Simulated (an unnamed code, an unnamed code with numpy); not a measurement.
# Ca3MgO4 (ordered alloy, x = 0.25, cubic ordering, run in its primitive cell, cell built by hand): Seebeck coefficient, 900 K against p-type doping, fitted and tested on a withheld row

The structure was built from a prototype and need not be the compound's stable phase.

System: Ca3MgO4 (ordered alloy, x = 0.25, cubic ordering, run in its primitive cell, cell built by hand), 1 Mg, 3 Ca and 4 O in the cell, space group Pm-3m. Cell as run: a = 4.686, b = 4.686, c = 4.686 Å, angles 90.0, 90.0, 90.0°, 8 atoms.

Method: DFT r2SCAN, scalar-relativistic, plane waves, PAW; PAW set soft_1 (unnamed code). Settings shared by all rows: cutoff 600 eV. Semilocal functionals usually give gaps that are too small, and light masses that are too light along with them. Without spin–orbit coupling the valence top is threefold; the coupling would split off one band and change the heavy-hole masses.

Boltzmann transport in rigid bands with a constant relaxation time, without phonon drag. Mean of the diagonal.

Results; the value marked ? is withheld:

```csv
p-type doping (cm⁻³),"Seebeck coefficient, 900 K (μV/K)"
1.000e17,1016.1
1.000e18,?
3.000e18,723.0
1.000e19,619.3
3.000e19,524.9
1.000e20,422.0
3.000e20,329.6
1.000e21,233.1
```

**Question.** Fit the rows given and predict the Seebeck coefficient, 900 K at p-type doping = 1.000e18 cm⁻³.

**Law.** For a non-degenerate semiconductor the Seebeck coefficient moves by (k/e) ln 10 = 198 μV/K for each decade of carriers, a straight line in log10 n. Only rows with |S| over 200 μV/K (a picked bound, near the onset of degeneracy) and past any maximum of |S| are used. In symbols, S = c0 + c1 log10 n, with Seebeck coefficient, 900 K in μV/K.

**Fit.** Least squares on 7 rows: the means are 19.3473 for log10 n and 552.571 for the value; the sums about the means are Sxx = 10.8383 and Sxy = -2128.23. So c1 = Sxy/Sxx = -196.362 and c0 = 552.571 − c1 × 19.3473 = 4351.64.

```csv
p-type doping (cm⁻³),log10 n,computed,fit,computed − fit
1.000e17,17,1016.1,1013.49,2.61
3.000e18,18.477,723.0,723.46,-0.46
1.000e19,19,619.3,620.76,-1.46
3.000e19,19.477,524.9,527.10,-2.20
1.000e20,20,422.0,424.40,-2.40
3.000e20,20.477,329.6,330.74,-1.14
1.000e21,21,233.1,228.04,5.06
```

The slope is -196 μV/K a decade, 99 % of the non-degenerate 198.

**Prediction.** At p-type doping = 1.000e18 cm⁻³, log10 n = 18, so the law predicts 817.12 μV/K. The computed value is 817.7 μV/K, 0.58 above the prediction (0.1 % of it). The row lies between fitted rows, so this is an interpolation. The miss is smaller than the rms residual of the fit, 2.58.

Wall times in the study that this comes from, which may hold more runs than are used here (unnamed code, r2SCAN, Ca3MgO4, 8 atoms, k-mesh 4×4×4, cutoff 600 eV), all on 4 threads of Intel Xeon at 2.50GHz (Skylake/Cascade Lake), shared host:

| run | dense mesh | runs | wall time |
| --- | --- | --- | --- |
| SCF | – | 1 | 6.6 s |
| cell relaxation | – | 2 | 13 to 20 s each |
| SCF, dense-mesh levels and bands, from a saved state | 10×10×10 | 1 | 19 s |
| SCF and states at listed k-points, from a saved state | – | 1 | 22 s |

Each time is that of one step. Some steps read the files of earlier runs, which need not all be listed here.

[Launcher and loader lines and one remark on files are left out of these logs.]

[Logs are printed without paths, hosts, clocks, repeated set-up lines and the standing remarks that a program may print on its own settings, such as how far it seeks lower states.]

[Hosts, paths, dates, database ids (printed as entryN), source tags and the programs' standing remarks are cut or masked in the printed files.]
